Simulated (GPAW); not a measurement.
## A GW run on AlAs (honeycomb monolayer) in GPAW, with inputs changed

A base run on AlAs (honeycomb monolayer), then changed inputs.

Program: GPAW 26.7.0. Level of theory: PBE and many-body steps on it, plane waves. Results are calculated unless marked as measured.

## Step 1: The starting structure

The cell holds 2 atoms: 1 Al and 1 As. Its edges and angles: a = 4.063 Å, b = 4.063 Å, c = 11.400 Å, α = 90.0°, β = 90.0°, γ = 120.0°. Vacuum lies along c.

Coordinates:

```xyz
2
Lattice="4.0633 0.0000 0.0000 -2.0316 3.5189 0.0000 0.0000 0.0000 11.4000" Properties=species:S:1:pos:R:3
Al    0.0000    2.3459    5.4753
As    2.0316    1.1730    5.9248
```

The structure was relaxed with PBE. The runs that relaxed it are not among those shown.

## Step 2: Base

This step: GPAW 26.7.0; G0W0 on PBE, plane waves, PAW.

Now the one-shot GW correction: screening in the RPA, then the self-energy of the levels asked for.

Contents of run.py:

```python
import json
import numpy as np
from gpaw.mpi import world
from gpaw.response.g0w0 import G0W0

gw = G0W0('full.gpw',
    filename='gw',
    kpts=[0, 6],
    bands=(2, 6),
    ecut=30,
    nbands=60,
    truncation='2D',
    integrate_gamma='sphere',
    q0_correction=True,
    frequencies={'type': 'nonlinear', 'domega0': 0.15, 'omega2': 15.0},
    eta=0.1,
    nblocksmax=True)
gw.calculate()
res = {mode: {k: v for k, v in r.items() if k != 'sigma_eskwn'}
       for mode, r in gw.all_results.items()}

if world.rank == 0:
    with open('result.json', 'w') as f:
        json.dump(res, f, default=lambda x: x.tolist())
```

Started as:

```console
mpirun -n 4 gpaw python run.py
```

Numbers of over 12 decimals in the logs are rounded to 6 here.

Log:

```text
Using integrator: PointIntegrator
NonLinearFrequencyDescriptor(from 0.000 to 41.554 eV, 130 points)
Nonperiodic BCs:  [False False  True]
Using integrator: PointIntegrator
NonLinearFrequencyDescriptor(from 0.000 to 41.554 eV, 130 points)
Nonperiodic BCs:  [False False  True]
Applying analytical 2D correction to W:
    Evaluating Gamma point contribution to W on a 13x13x1 grid
  ___  _ _ _
 |   || | | |
 | | || | | |
 |__ ||_____|
 |___|

BZ k-points: Symmetries present (total): 6

  [... matrices ...]
81 k-points: 9 x 9 x 1 Monkhorst-Pack grid
12 k-points in the irreducible part of the Brillouin zone
       k-points in crystal coordinates                weights
   0:     0.00000000    0.00000000    0.00000000          1/81
   1:     0.11111111    0.00000000    0.00000000          6/81
   2:     0.22222222   -0.11111111    0.00000000          6/81
   3:     0.22222222    0.00000000    0.00000000          6/81
   4:     0.33333333   -0.11111111    0.00000000         12/81
   5:     0.33333333    0.00000000    0.00000000          6/81
   6:     0.33333333    0.33333333    0.00000000          2/81
   7:     0.44444444   -0.22222222    0.00000000          6/81
   8:     0.44444444   -0.11111111    0.00000000         12/81
   9:     0.44444444    0.00000000    0.00000000          6/81
          ...
  11:     0.44444444    0.44444444    0.00000000          6/81

Distributing spins, k-points and bands (1 x 2 x 4) over 1 process
Number of blocks: 4

Quasi particle states:
k-points (IBZ indices): [0, 6]
Band range: (2, 6)
  [... matrices ...]
Computational parameters:
Plane wave cut-off: 30 eV
Number of bands: 60
Coulomb cutoff: 2D
Broadening: 0.1 eV

fxc modes: GW
Kernel: RPA
Using full-frequency real axis integration
Summing all q:

Calculating screened Coulomb potential
2D Coulomb truncation
NonLinearFrequencyDescriptor(from 0.000 to 41.554 eV, 130 points)
Removing empty qpoint cache files...

Calculating chi0 body with:
    Ground state adapter containing:
    Number of spins: 1
    Number of kpoints: 81
    Number of irreducible kpoints: 12
    Number of completely occupied states: 4
    Number of partially occupied states: 4
    Occupied states memory: 1.3671875 M / cpu

    Linear response parametrization:
    q_c: [0.0, 0.0, 0.0]
    Number of frequency points: 130
    Planewave cutoff: 30.0
    Number of bands: 60
    Number of planewaves: 53
    Broadening (eta): 0.1
    comm.size: 4
    kncomm.size: 1
    blockcomm.size: 4

    Memory estimate of potentially large arrays:
        chi0_wGG: 1.393013 M / cpu
Integrating chi0 body.

Symmetries of q_c:
    Direct symmetries (Uq -> q): 6
    Indirect symmetries (TUq -> q): 6
In total 12 allowed symmetries.

  [... matrices ...]
12 groups of equivalent kpoints. 85.185185% reduction.

Integral kind: spectral function
Integrating chi0 head and wings.

Symmetries of q_c:
    Direct symmetries (Uq -> q): 6
    Indirect symmetries (TUq -> q): 6
In total 12 allowed symmetries.

  [... matrices ...]
12 groups of equivalent kpoints. 85.185185% reduction.

Integral kind: spectral function wings

Calculating chi0 body with:
    Ground state adapter containing:
    Number of spins: 1
    Number of kpoints: 81
    Number of irreducible kpoints: 12
    Number of completely occupied states: 4
    Number of partially occupied states: 4
    Occupied states memory: 1.3671875 M / cpu

[... the further q-points ...]

Results:
f:      Occupation numbers
eps:     KS-eigenvalues [eV]
vxc:     KS vxc [eV]
exx:     Exact exchange [eV]
sigma:   Self-energies [eV]
dsigma:  Self-energy derivatives
Z:       Renormalization factors
qp:      QP-energies [eV]

k-point 0 (0): (0.000, 0.000, 0.000)                GW
band       f     eps     vxc     exx   sigma  dsigma       Z      qp
                                                                   GW
   2   1.000  -3.131 -13.840 -15.801   1.563  -0.349   0.741  -3.426
   3   1.000  -3.131 -13.840 -15.801   1.563  -0.349   0.741  -3.426
   4   0.000  -0.883 -11.792  -8.094  -2.336  -0.321   0.757   0.148
   5   0.000   1.177  -5.917  -3.148  -2.072  -0.271   0.787   1.727

k-point 1 (6): (0.333, 0.333, 0.000)                GW
band       f     eps     vxc     exx   sigma  dsigma       Z      qp
                                                                   GW
   2   1.000  -5.749 -11.686 -14.852   2.364  -0.501   0.666  -6.284
   3   1.000  -2.559 -11.880 -13.792   1.290  -0.372   0.729  -3.012
   4   0.000  -0.410  -8.866  -5.244  -2.628  -0.369   0.730   0.316
   5   0.000   2.479  -6.892  -3.212  -2.867  -0.348   0.742   3.083
```

The job ended after 42 s (4 MPI ranks of Arm Neoverse V1, shared host; peak memory 1.6 GiB).

Numbers from this step:

| Item | Value |
| --- | --- |
| G0W0 gap on the points computed | 3.161 eV |
| least direct G0W0 gap on the computed points | 3.329 eV |
| Z at the valence top | 0.7291 |
| Z at the conduction bottom | 0.7572 |
| starting gap on the mesh | 1.676 eV |
| k of the valence top | 0.3333, 0.3333, 0 |
| k of the conduction bottom | 0, 0, 0 |

The gap on the mesh goes from 1.68 eV to 3.16 eV, a correction of +1.48 eV.

## Step 3: More bands than the file holds

Changes to run.py since step 2:

```diff
@@ -9,4 +9,4 @@
     bands=(2, 6),
-    ecut=30,
-    nbands=60,
+    ecut=40,
+    nbands=1140,
     truncation='2D',
```

Started as:

```console
mpirun -n 4 gpaw python run.py
```

Log:

```text

--- the script ended with ---
AssertionError: (1140, 380)
```

Wall time 12 s (4 MPI ranks); peak memory 0.65 GiB.

The run stopped with an error after 12 s.

The fault put into this input: more bands than the file holds.

## Step 4: Side by side

Times are wall times on 4 MPI ranks of Arm Neoverse V1, shared host, good to a factor of about two.

```tsv
run	mesh	bands	screening cutoff (eV)	DFT gap (eV)	gap on the mesh (eV)	direct (eV)	time
base	9×9×1	60	30	1.676	3.161	3.329	42 s
```

## Step 5: Summary of results

```
base         : 3.161 eV
known limits : not at the basis limit; no spin-orbit coupling
```

**Reading.** Bands and cutoff are finite, so the gap is not at the basis limit. The miss can reach some tenths of an eV and take either sign; the mesh is an error of its own. These stock PAW sets were not made for GW; the filled d or f shell of As lies in the frozen core, which bears on start and correction. In the G0W0 run levels were corrected at 2 k points alone, so a gap called «on the mesh» is the least over those, and an edge elsewhere would be missed. Mesh or cutoff lie under what a gap needs, so these runs test behaviour and cost; their gaps are not to be quoted. The many-body steps are scalar-relativistic: spin-orbit coupling is not in them.

[Paths, hosts, dates, memory and timing lines, banners, echoed tables and standing remarks are left out of the program output.]

[Logs are printed without paths, hosts, clocks, repeated set-up lines and the standing remarks that a program may print on its own settings, such as how far it seeks lower states.]

[Runs of the session that timed out or met a known fault of the program may be left out.]

[Hosts, paths, dates, database ids (printed as entryN), source tags and the programs' standing remarks are cut or masked in the printed files.]
